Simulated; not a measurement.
# Stack of F-CC-F chair under H-CC-H chair, upper layer turned by 180° in a perpendicular field

Aim: how the stack of F-CC-F chair under H-CC-H chair, upper layer turned by 180° screens a field along its normal, and what the field does to its bands. A positive field points along +c.

Program: an electronic-structure code. Level of theory: plane-wave DFT, LDA, built-in PAW. Results are calculated unless marked as measured.

## Step 1: The structure

The cell holds 8 atoms: 2 F, 4 C and 2 H. Cell: a = 2.508 Å, b = 2.508 Å, c = 26.313 Å, α = 90.0°, β = 90.0°, γ = 120.0°. Regions: layer 1: F-CC-F chair, 4 atoms (2 F and 2 C); layer 2: H-CC-H chair, 4 atoms (2 H and 2 C). Vacuum lies along c.

Structure file:

```cif
data_structure
_symmetry_space_group_name_H-M 'P 1'
_symmetry_Int_Tables_number 1
_cell_length_a 2.5080
_cell_length_b 2.5080
_cell_length_c 26.3133
_cell_angle_alpha 90.000
_cell_angle_beta 90.000
_cell_angle_gamma 120.000
_cell_volume 143.34
loop_
_atom_site_label
_atom_site_type_symbol
_atom_site_fract_x
_atom_site_fract_y
_atom_site_fract_z
_atom_site_occupancy
F1 F 0.66667 0.33333 0.34203 1
C2 C 0.66667 0.33333 0.39258 1
C3 C 0.33333 0.66667 0.41183 1
F4 F 0.33333 0.66667 0.46238 1
H5 H 0.66667 0.33333 0.55739 1
C6 C 0.66667 0.33333 0.59805 1
C7 C 0.00000 0.00000 0.61730 1
H8 H 0.00000 0.00000 0.65797 1
```

## Step 2: Relaxation

The starting cell is a guess, so the in-plane lattice and the atoms are relaxed first, with the slab cut off from its images along the normal. The program lengthens the vector along the normal by itself, so c and the volume that it reports differ from the typed ones.

input.yaml

```yaml
crystal:
  lattice:
    - [2.508, 0.0, 0.0]
    - [-1.254, 2.1719917127, 0.0]
    - [0.0, 0.0, 26.3133333333]
  atoms:
    - { symbol: F, position: [0.6666666667, 0.3333333333, 0.342031923] }
    - { symbol: C, position: [0.6666666667, 0.3333333333, 0.3925766405] }
    - { symbol: C, position: [0.3333333333, 0.6666666667, 0.411831771] }
    - { symbol: F, position: [0.3333333333, 0.6666666667, 0.4623764885] }
    - { symbol: H, position: [0.6666666667, 0.3333333333, 0.557385356] }
    - { symbol: C, position: [0.6666666667, 0.3333333333, 0.5980491513] }
    - { symbol: C, position: [0.0, 0.0, 0.6173042817] }
    - { symbol: H, position: [0.0, 0.0, 0.657968077] }
  periodic: [true, true, false]
kpoints:
  mp_grid: { grid: [18, 18, 1] }
hamiltonian:
  xc: lda
scf:
  occupations: { method: fermi_dirac, width: 0.05 }
  convergence: { dr2_threshold: 1.0e-09 }
relax:
  f_tol: 0.004
  max_steps: 90
  cell: {}
output:
  write_potential: true
  write_density: true
  volumetric_format: npy
```

Command:

```console
> dft run input.yaml --threads 2 --pin off --max-ram 3072MiB --backend cpu --events-out ev --progress --plain --runs-dir out
```

Numbers of over 12 decimals in the logs are rounded to 6 here.

The program printed:

```text
Warning: crystal.periodic: the lattice vector that does not repeat stood 0.000° off the slab's normal, 26.313 Å along it as the deck builds it. The run solves the slab on a vector along the normal, 40.427 Å long, with every atom where it was (on the deck's vector they left 18.00 Å outside them, and the widest stretch free of ions among them is 2.50 Å). A fractional position that the run reports is one of the run's ce [...]
Warning: relax.cell: scf.convergence.dr2_threshold = 1e-9 eV is looser than the 2.38536688762e-10 eV advised for a relaxation that steers and ends on the stress (1e-10 eV for each atom of the cell: 8, times the square of relax.cell.stress_2d_tol = 0.05 N/m over 18.3 Å (the atoms' height at the walk's start and 5 Å past either face), 2.730e-2 GPa, over a crystal's default 0.05). What an SCF threshold leaves in a stress goes as its square root, and in the free energy as the threshold itself, and one threshold admits the most on a small cell: [figures from the program's tests cut] Set scf.convergence.dr2_threshold to 2.38536688762e-10 eV or tighter. [rest of the remark cut]
crystal.periodic: the lattice vector that does not repeat stood 0.000° off the slab's normal, 26.313 Å along it as the deck builds it. The run solves the slab on a vector along the normal, 40.427 Å long, with every atom where it was (on the deck's vector they left 18.00 Å outside them, and the widest stretch free of ions among them is 2.50 Å). A fractional position that the run reports is one of the run's cell, which [...]
Engine: dft, aarch64-unknown-linux-gnu
Pseudopotentials: kind: paw
Pseudopotential: F, paw, valence charge 7, recommended cutoff 420 eV (normal), F.paw
Pseudopotential: C, paw, valence charge 4, recommended cutoff 420 eV (normal), C.paw
Pseudopotential: H, paw, valence charge 1, recommended cutoff 420 eV (normal), H.paw
Functional definition: SPW92
  exchange = slater_x
  correlation = pw_c
Crystal: 8 atoms, lattice volume = 220.218 Å³
Basis set: ecut = 420 eV, 4305 PW (Γ)
Bands: 24, of which v1, the nominal top of the filled ones, is band 16 counted from 1 (15 counted from 0)
Symmetry: 6 space group operations
Space group: P3m1 (ITA 156), of the structure as read, at distance tolerance 6.0e-5 Å
k-points: 37 of 324 (time reversal used)
Non-local potential: F, projectors of the file, l = 0: 2, l = 1: 2, l = 2: 1
Non-local potential: C, projectors of the file, l = 0: 2, l = 1: 2, l = 2: 1
Non-local potential: H, projectors of the file, l = 0: 2, l = 1: 1
PAW form: soft (Blöchl's): semilocal exchange-correlation on the pseudo side does not see the compensation charge
PAW frozen core: F, regenerated for the run's functional, and the local potential with it (the file was generated under x = pbe(κ = 0.804, μ = 0.219515), c = pbe(β = 0.066725))
PAW frozen core: C, regenerated for the run's functional, and the local potential with it (the file was generated under x = pbe(κ = 0.804, μ = 0.219515), c = pbe(β = 0.066725))
PAW one-centre angular grid: F, 110 points (default); XC on 64 Gauss nodes
PAW one-centre angular grid: C, 110 points (default); XC on 64 Gauss nodes
PAW one-centre angular grid: H, 110 points (default); XC on 64 Gauss nodes
Initial density: superposition of atomic densities (neutral atoms: chi_scale 0, normalization atom), corrected by the library's trained network
Initial wavefunctions: pseudopotential atomic-orbital guess
Functional: x = slater, c = lda
SCF iter   1: F=—  HF=-2589.056043 eV  |F-HF|=—  |Δ(HF+E_count)|=         —  Δρ=7.22e-3  dr2=1.72e-1  ethr=1.77e-3  ⟨swp⟩=12.1  Hψ=7415  notcnv=0  defer=30
preconditioner: auto → Resta (q_TF=auto, 1.978 Å⁻¹)  ε∞=1.6  [insulator: Δε(μ)=2.601 eV  Ē_g=17.820 eV  σ=0.050 eV  W_gap=1.00  n_scr=24 (ndim 8)  ℏωp=14.2 eV  f_vac=0.729  D(μ)=0.00/eV (n_scr^D=0)  ε∞_Penn≈1.6  vacuum switching on, ρ_ref=2.3e-2 e/Å³]
SCF iter   2: F=—  HF=-2588.990928 eV  |F-HF|=—  |Δ(HF+E_count)|=   6.51e-2  Δρ=2.91e-3  dr2=2.52e-2  ethr=5.38e-4  ⟨swp⟩=4.3  Hψ=2100  notcnv=0  defer=100
SCF iter   3: F=—  HF=-2588.982042 eV  |F-HF|=—  |Δ(HF+E_count)|=   8.89e-3  Δρ=1.70e-3  dr2=7.64e-3  ethr=7.87e-5  ⟨swp⟩=4.2  Hψ=2354  notcnv=0  defer=101
SCF iter   4: F=—  HF=-2588.980329 eV  |F-HF|=—  |Δ(HF+E_count)|=   1.71e-3  Δρ=7.16e-4  dr2=1.04e-3  ethr=2.39e-5  ⟨swp⟩=3.2  Hψ=1754  notcnv=0  defer=101
SCF iter   5: F=—  HF=-2588.980215 eV  |F-HF|=—  |Δ(HF+E_count)|=   1.15e-4  Δρ=2.99e-4  dr2=1.52e-4  ethr=3.25e-6  ⟨swp⟩=2.9  Hψ=1645  notcnv=0  defer=101
SCF iter   6: F=—  HF=-2588.980199 eV  |F-HF|=—  |Δ(HF+E_count)|=   1.59e-5  Δρ=7.87e-5  dr2=1.32e-5  ethr=4.74e-7  ⟨swp⟩=2.8  Hψ=1526  notcnv=0  defer=101
SCF iter   7: F=—  HF=-2588.980203 eV  |F-HF|=—  |Δ(HF+E_count)|=   4.43e-6  Δρ=2.92e-5  dr2=2.53e-5  ethr=4.11e-8  ⟨swp⟩=3.1  Hψ=1590  notcnv=0  defer=101
SCF iter   8: F=—  HF=-2588.980201 eV  |F-HF|=—  |Δ(HF+E_count)|=   2.47e-6  Δρ=1.06e-5  dr2=9.94e-7  ethr=4.11e-8  ⟨swp⟩=2.2  Hψ=967  notcnv=0  defer=101
SCF iter   9: F=—  HF=-2588.980230 eV  |F-HF|=—  |Δ(HF+E_count)|=   2.87e-5  Δρ=3.68e-6  dr2=9.99e-8  ethr=3.11e-9  ⟨swp⟩=2.8  Hψ=1590  notcnv=0  defer=101
SCF iter  10: F=—  HF=-2588.980230 eV  |F-HF|=—  |Δ(HF+E_count)|=   1.68e-8  Δρ=9.03e-7  dr2=2.27e-9  ethr=3.12e-10  ⟨swp⟩=2.8  Hψ=1409  notcnv=0  defer=101
SCF iter  11: F=-2588.980230 eV  HF=-2588.980230 eV  |F-HF|=3.47e-10  |Δ(HF+E_count)|=  2.48e-10  Δρ=4.62e-7  dr2=3.86e-10  ethr=3.13e-12  ⟨swp⟩=10.9  Hψ=6324  notcnv=0
SCF 1 converged in 11 iterations: F = -2588.980230 eV  dr2 = 3.86e-10
  greatest PAW one-centre occupation: 0.930 electrons in one spin orbital (limit 2), on the F atom at site 0 (counted from 0), in its partial waves of l = 0
relax step   1: F+E_penalty+E_count = -2588.98022958 eV  Δ(F+E_penalty+E_count) = +0.000e0 eV  max|allowed force component| = 2.877e0 eV/Å  Δτ_max = 0.0000 Å  P = +4.692 N/m  Ω = 220.218 Å³  fix = [c, alpha, beta]  reactions: c +0.000 N/m  (11 SCF iters, accepted)
Crystal: 8 atoms, lattice volume = 224.197 Å³
Basis set: ecut = 420 eV, 4413 PW (Γ)
Initial density: handed on by an earlier stage of this run
Initial wavefunctions: those handed on with the density
iter 1 solved again at ethr=9.06e-4 eV; its pass at ethr=3.10e-3 eV (dr2=2.90e-1 eV) is discarded
SCF iter   1: F=—  HF=-2589.166949 eV  |F-HF|=—  |Δ(HF+E_count)|=         —  Δρ=2.05e-2  dr2=2.91e-1  ethr=9.06e-4  ⟨swp⟩=2.9  Hψ=6446  notcnv=0  defer=3
[...]
relax step   3: F+E_penalty+E_count = -2589.11286036 eV  Δ(F+E_penalty+E_count) = -1.613e-2 eV  max|allowed force component| = 2.171e-1 eV/Å  Δτ_max = 0.0810 Å  P = -0.294 N/m  Ω = 224.106 Å³  energy of the carried Pulay correction = -8.363e-3 eV  fix = [c, alpha, beta]  reactions: c -0.000 N/m  (10 SCF iters, accepted)
[...]
relax step   4: F+E_penalty+E_count = -2589.11336256 eV  Δ(F+E_penalty+E_count) = -5.022e-4 eV  max|allowed force component| = 7.674e-2 eV/Å  Δτ_max = 0.0028 Å  P = -0.301 N/m  Ω = 224.164 Å³  energy of the carried Pulay correction = -8.487e-3 eV  fix = [c, alpha, beta]  reactions: c -0.000 N/m  (7 SCF iters, accepted)
[...]
relax step   5: F+E_penalty+E_count = -2589.11388644 eV  Δ(F+E_penalty+E_count) = -5.239e-4 eV  max|allowed force component| = 6.798e-3 eV/Å  Δτ_max = 0.0024 Å  P = -0.023 N/m  Ω = 223.976 Å³  energy of the carried Pulay correction = -8.086e-3 eV  fix = [c, alpha, beta]  reactions: c -0.000 N/m  (7 SCF iters, accepted)
[...]
relax step   6: F+E_penalty+E_count = -2589.11392629 eV  Δ(F+E_penalty+E_count) = -3.985e-5 eV  max|allowed force component| = 8.409e-4 eV/Å  Δτ_max = 0.0004 Å  P = +0.001 N/m  Ω = 223.958 Å³  energy of the carried Pulay correction = -8.048e-3 eV  fix = [c, alpha, beta]  reactions: c +0.000 N/m  (6 SCF iters, accepted)
[...]
relax step   7: F+E_penalty+E_count = -2589.12267334 eV  Δ(F+E_penalty+E_count) = -8.747e-3 eV  max|allowed force component| = 2.456e-3 eV/Å  Δτ_max = 0.0000 Å  P = +0.287 N/m  Ω = 223.958 Å³  fix = [c, alpha, beta]  reactions: c +0.000 N/m  stress off target by 2.87e-1 N/m on what of the cell is left free  SCF on the basis re-selected at this cell (its energy is not comparable with the rows above)  (6 SCF iters)
[...]
relax step   8: F+E_penalty+E_count = -2589.12228834 eV  Δ(F+E_penalty+E_count) = +3.850e-4 eV  max|allowed force component| = 1.688e-3 eV/Å  Δτ_max = 0.0002 Å  P = +0.014 N/m  Ω = 224.162 Å³  energy of the carried Pulay correction = -4.322e-4 eV  fix = [c, alpha, beta]  reactions: c +0.000 N/m  (6 SCF iters, accepted)
iter 1 solved again at ethr=4.03e-7 eV; its pass at ethr=3.10e-3 eV (dr2=1.29e-4 eV) is discarded
SCF iter   1: F=—  HF=-2589.122779 eV  |F-HF|=—  |Δ(HF+E_count)|=         —  Δρ=8.13e-6  dr2=2.15e-8  ethr=4.03e-7  ⟨swp⟩=5.5  Hψ=11048  notcnv=0
eigensolver tolerance schedule: the retry pair's looser diagonalisation over-reported the residual by 5990.25 of it (diagonalisation noise at 3.51 of the residual, at the tolerance the schedule requests for it); recorded, not acted on — ethr = c·dr2/N_el stays at c = 1.0e-1
preconditioner: auto → Resta (q_TF=auto, 1.972 Å⁻¹)  ε∞=1.7  [insulator: Δε(μ)=0.267 eV  Ē_g=15.593 eV  σ=0.050 eV  W_gap=0.86  n_scr=24 (ndim 8)  ℏωp=13.1 eV  f_vac=0.738  D(μ)=0.02/eV (n_scr^D=0)  ε∞_Penn≈1.7  vacuum switching on, ρ_ref=1.8e-2 e/Å³]
SCF iter   2: F=—  HF=-2589.122810 eV  |F-HF|=—  |Δ(HF+E_count)|=   3.04e-5  Δρ=3.67e-6  dr2=5.08e-9  ethr=6.72e-11  ⟨swp⟩=5.0  Hψ=2794  notcnv=0
SCF iter   3: F=—  HF=-2589.122810 eV  |F-HF|=—  |Δ(HF+E_count)|=  8.52e-10  Δρ=1.25e-6  dr2=2.28e-9  ethr=1.59e-11  ⟨swp⟩=3.1  Hψ=1657  notcnv=0
SCF iter   4: F=-2589.122810 eV  HF=-2589.122810 eV  |F-HF|=2.03e-10  |Δ(HF+E_count)|=  2.42e-10  Δρ=3.02e-7  dr2=2.39e-10  ethr=3.13e-12  ⟨swp⟩=14.5  Hψ=8175  notcnv=0
SCF 9 converged in 4 iterations: F = -2589.122810 eV  dr2 = 2.39e-10
relax step   9: F+E_penalty+E_count = -2589.12280956 eV  Δ(F+E_penalty+E_count) = -5.212e-4 eV  max|allowed force component| = 1.780e-3 eV/Å  Δτ_max = 0.0000 Å  P = +0.023 N/m  Ω = 224.162 Å³  fix = [c, alpha, beta]  reactions: c +0.000 N/m  stress off target by 2.26e-2 N/m on what of the cell is left free  SCF on the basis re-selected at this cell (its energy is not comparable with the rows above)  (4 SCF iters)
basis re-selected at this cell: Δ(F+E_penalty+E_count) = -5.212e-4 eV, ΔP = +0.009 N/m vs the last step (what re-selecting the basis moved, of the pressure what is left beyond the Pulay correction that the steps carried, after the strain that the cell walked since its last selection, with what the two solves' SCF thresholds leave and, on support functions, any second-order correction that the steps lacked; it is no m [...]
WARN: The output density's exchange-correlation potential varies sharply where the density is thin. Do not read a vacuum level from v_tot or v_xc, or from such a field of the output density. On a cell that repeats whose density bears no net charge and no dipole along the vacuum's axis use v_es (v_loc + v_h of the components); under efield.dipole_correction with no amplitude use v_es + v_field, which holds any externa [...]
SCF converged after 4 iterations
Free energy (F): -2589.122810 eV
Harris-Foulkes:  -2589.122810 eV  (|F-HF|=2.03e-10)
Internal energy: -2589.122537 eV  (E = F + TS)
E sigma→0 (E₀):  -2589.122673 eV
Entropy (-TS):   -0.000273 eV (-0.034 meV/atom)
Fermi energy:    -4.884580 eV
--- Per-component energies (eV) ---
  E_band       = -510.458886
  E_kinetic    = 804.483582
  E_local      = -119848.128120  (includes V_loc(G=0)·N_el)
  E_nonlocal   = 266.040035
  E_hartree    = 59447.321870
  E_xc         = -364.355516
  E_vxc        = -462.208433  (∫ρ·V_xc dr)
  E_paw        = -742.957861  (= ΣΔE_a)
  E_vpaw       = -165.291843  (= ΣTr[D̂ρ^β])
  E_aug_tail   = 0.001428  (compensation charges beyond the density's cutoff)
  E_ewald      = 57847.994212
  E_core_change = 0.477833  (= ΣΔE_core)
  E_smearing   = -0.000273  (= −TS)
  E_closure    = 0.000000  (closes the sum)
  Σ components = -2589.122810   (vs F -2589.122810, Δ=0.00e0)
--- Forces (eV/Å), atoms counted from 1 ---
  atom   1  F      0.00000000    -0.00000000     0.00014755
  atom   2  C      0.00000000     0.00000000    -0.00128934
  atom   3  C      0.00000000    -0.00000000    -0.00055769
  atom   4  F     -0.00000000     0.00000000     0.00136716
  atom   5  H     -0.00000000     0.00000000     0.00024547
  atom   6  C     -0.00000000    -0.00000000    -0.00124125
  atom   7  C      0.00000000     0.00000000     0.00167634
  atom   8  H      0.00000000    -0.00000000    -0.00117839
  max |Σ_I F_I| component: 8.30e-4 eV/Å
--- 2D stress c σ (N/m, compression-positive) ---
        0.022599      -0.000000      -0.000000
       -0.000000       0.022599       0.000000
       -0.000000       0.000000       0.000000
  P = ½ c Tr σ = 0.0226 N/m
--- Band table (eV; the first three rows and the last of 37) ---
  k-point 0: bands = [... 12 lower, -7.8362, -7.6641, -5.0365, -5.0365, -4.7696, -1.0838, -0.2291, -0.2216, ... 4 higher]
  k-point 1: bands = [... 12 lower, -7.9219, -7.6269, -5.3863, -5.1867, -4.5844, -0.9981, -0.2122, -0.1038, ... 4 higher]
  k-point 2: bands = [... 12 lower, -8.1409, -7.5306, -6.3087, -5.5830, -4.1563, -0.7515, -0.1233, 0.1947, ... 4 higher]
  k-point 36: bands = [... 12 lower, -11.8149, -11.2069, -8.8806, -8.8787, 1.1846, 1.3041, 2.9123, 2.9554, ... 4 higher]
  the weakly bound empty levels are not read free of the cell's end (no_gap_told)
--- Relaxed structure (7 steps of the walk, 7 accepted, 2 SCFs on fresh bases) ---
  F+E_penalty+E_count = -2589.12280956 eV   max|allowed force component| = 1.780e-3 eV/Å   (the final SCF, on the basis selected at the relaxed cell)
  cell:  # Å, volume = 224.1620 Å³
    - [2.530357, 0, 0]
    - [-1.265178, 2.191353, 0]
    - [0, 0, 40.426667]
  atoms:
    - { symbol: F, position: [0.666667, 0.333333, 0.225550] }
    - { symbol: C, position: [0.666667, 0.333333, 0.259014] }
    - { symbol: C, position: [0.333333, 0.666667, 0.271224] }
    - { symbol: F, position: [0.333333, 0.666667, 0.304731] }
    - { symbol: H, position: [0.666667, 0.333333, 0.359081] }
    - { symbol: C, position: [0.666667, 0.333333, 0.386663] }
    - { symbol: C, position: [2.1372405300574945e-17, 1.5034270125670814e-17, 0.397719] }
    - { symbol: H, position: [2.471084057539743e-17, 1.503427012567082e-17, 0.425306] }
```

It took 2.8 min on 2 threads of Arm Neoverse N1, shared host; peak memory 0.48 GiB.

Relaxation path:

```tsv
step	energy less that of the first step (eV)	largest force component (eV/Å)	volume (Å³)
1	0.0000	2.8773	220.22
2	-0.1165	0.5984	224.20
3	-0.1326	0.2171	224.11
4	-0.1331	0.0767	224.16
5	-0.1337	0.0068	223.98
6	-0.1337	0.0008	223.96
7*	-0.1424	0.0025	223.96
8	-0.1421	0.0017	224.16
9*	-0.1426	0.0018	224.16
```

Relaxation steps marked * repeat the geometry before them on a plane-wave basis chosen anew for their cell, so energy and pressure can jump there.

The run keeps the 6 symmetry operations that it works with, so distortions that break them were not tested.

```tsv
cell as run	before	after	change
a (Å)	2.508	2.530	+0.9 %
b (Å)	2.508	2.530	+0.9 %
```

The atoms that moved most (Å, along periodic axes as changes of fractional coordinates times the final cell, across vacuum about the mean position):

```tsv
atom	dx	dy	dz	length
C7	0.000	0.000	-0.165	0.165
F4	0.000	0.000	0.153	0.153
H5	0.000	0.000	-0.150	0.150
C2	0.000	0.000	0.141	0.141
C3	0.000	0.000	0.128	0.128
H8	0.000	0.000	-0.120	0.120
F1	0.000	0.000	0.118	0.118
C6	0.000	0.000	-0.105	0.105
```

This step gave:

| Item | Value |
| --- | --- |
| energy at zero smearing | -2589.1227 eV |

The lattice constant a goes from 2.508 to 2.530 Å.

[end of part 1 of 4]

[Logs are printed without paths, hosts, clocks, repeated set-up lines and the standing remarks that a program may print on its own settings, such as how far it seeks lower states.]

[Hosts, paths, dates, database ids (printed as entryN), source tags and the programs' standing remarks are cut or masked in the printed files.]

[Maps of the electrostatic potential energy from the program leave out the sawtooth potential of an applied field or a dipole correction, so their vacuum need not be flat; planar profiles and work functions include it.]
